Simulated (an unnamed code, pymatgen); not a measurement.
## Powder indexing, worked

The list is the powder pattern of one crystalline phase, taken with X-rays of λ = 0.4959 Å. It contains As, Zn, Ca and O.

Calculated pattern (pymatgen): kinematic powder X-ray diffraction, neutral independent atoms without anomalous dispersion, Lorentz-polarisation factor of an unpolarised beam without monochromator, isotropic B of 0.35 Å² (As), 0.28 Å² (Zn), 0.32 Å² (Ca) and 0.41 Å² (O). Listed are lines of intensity 1 or more between 2° and 20°, the first 20.

```tsv
2θ (°)	I
3.872	47.4
6.936	7.0
7.748	1.7
8.842	4.6
9.424	11.6
10.192	40.9
11.633	16.9
11.767	20.3
12.212	100.0
13.343	55.1
13.898	8.7
15.053	2.4
15.140	1.1
15.447	1.1
15.532	9.8
16.029	2.0
17.737	18.8
17.826	11.6
18.732	6.0
18.913	18.8
```

Q: What are the crystal system, the lattice parameters and the possible space groups?

The lines index on tetragonal axes, where 1/d² = (h² + k²)/a² + l²/c². Least squares over the listed lines gives 1/a² = 0.054884 and 1/c² = 0.004641 Å⁻².

```
2θ (°)  1/d² obs  hkl  1/d² calc
 3.872   0.01856  002    0.01856
 6.936   0.05952  101    0.05953
 7.748   0.07425  004    0.07425
 8.842   0.09665  103    0.09665
 9.424   0.10976  110    0.10977
10.192   0.12833  112    0.12833
11.633   0.16705  006    0.16707
11.767   0.17091  105    0.17090
12.212   0.18403  114    0.18402
13.343   0.21954  200    0.21954
13.898   0.23809  202    0.23810
15.053   0.27907  211    0.27906
15.140   0.28229  107    0.28228
15.447   0.29378  204    0.29379
15.532   0.29700  008    0.29701
16.029   0.31619  213    0.31619
17.737   0.38659  206    0.38660
17.826   0.39045  215    0.39044
18.732   0.43079  109    0.43078
18.913   0.43908  220    0.43907
```

Cell: a = 4.269 Å, c = 14.679 Å; volume 267.5 Å³.

All indices obey h+k+l=2n, so the lattice is body-centred (I). The space group sets no further condition on zones or rows. Absences alone leave I4, I-4, I4/m, I422, I4mm, I-4m2, I-42m and I4/mmm; intensities must choose among them.

The lines alone don't give the cell's content. In the model, 2 formula units of Ca2Zn2As2O fill the cell, 19.1 Å³ a site, density 4.68 g/cm³.

The pattern was computed from this structure, Ca2Zn2As2O, I4/mmm (no. 139):

```
site  atom    x    y       z
  4e    As    0    0  0.1276
  4c    Zn    0  1/2       0
  4e    Ca    0    0  0.3396
  2b     O  1/2  1/2       0
```

A made-up structure: cell and coordinates come from a PBE relaxation of a made-up starting structure.

What the underlying runs cost (Ca2Zn2As2O), all on 4 threads of Arm Neoverse V1, shared host:

| program | run | level | atoms | k-mesh | cutoff | wall time |
| --- | --- | --- | --- | --- | --- | --- |
| pymatgen | X-ray powder pattern | – | – | – | – | 1.3 s |
| unnamed code | cell relaxation | PBE | 7 | 9×9×9 | 420 eV | 65 s |

[Logs are printed without paths, hosts, clocks, repeated set-up lines and the standing remarks that a program may print on its own settings, such as how far it seeks lower states.]

[A formula made up here can match a known compound.]
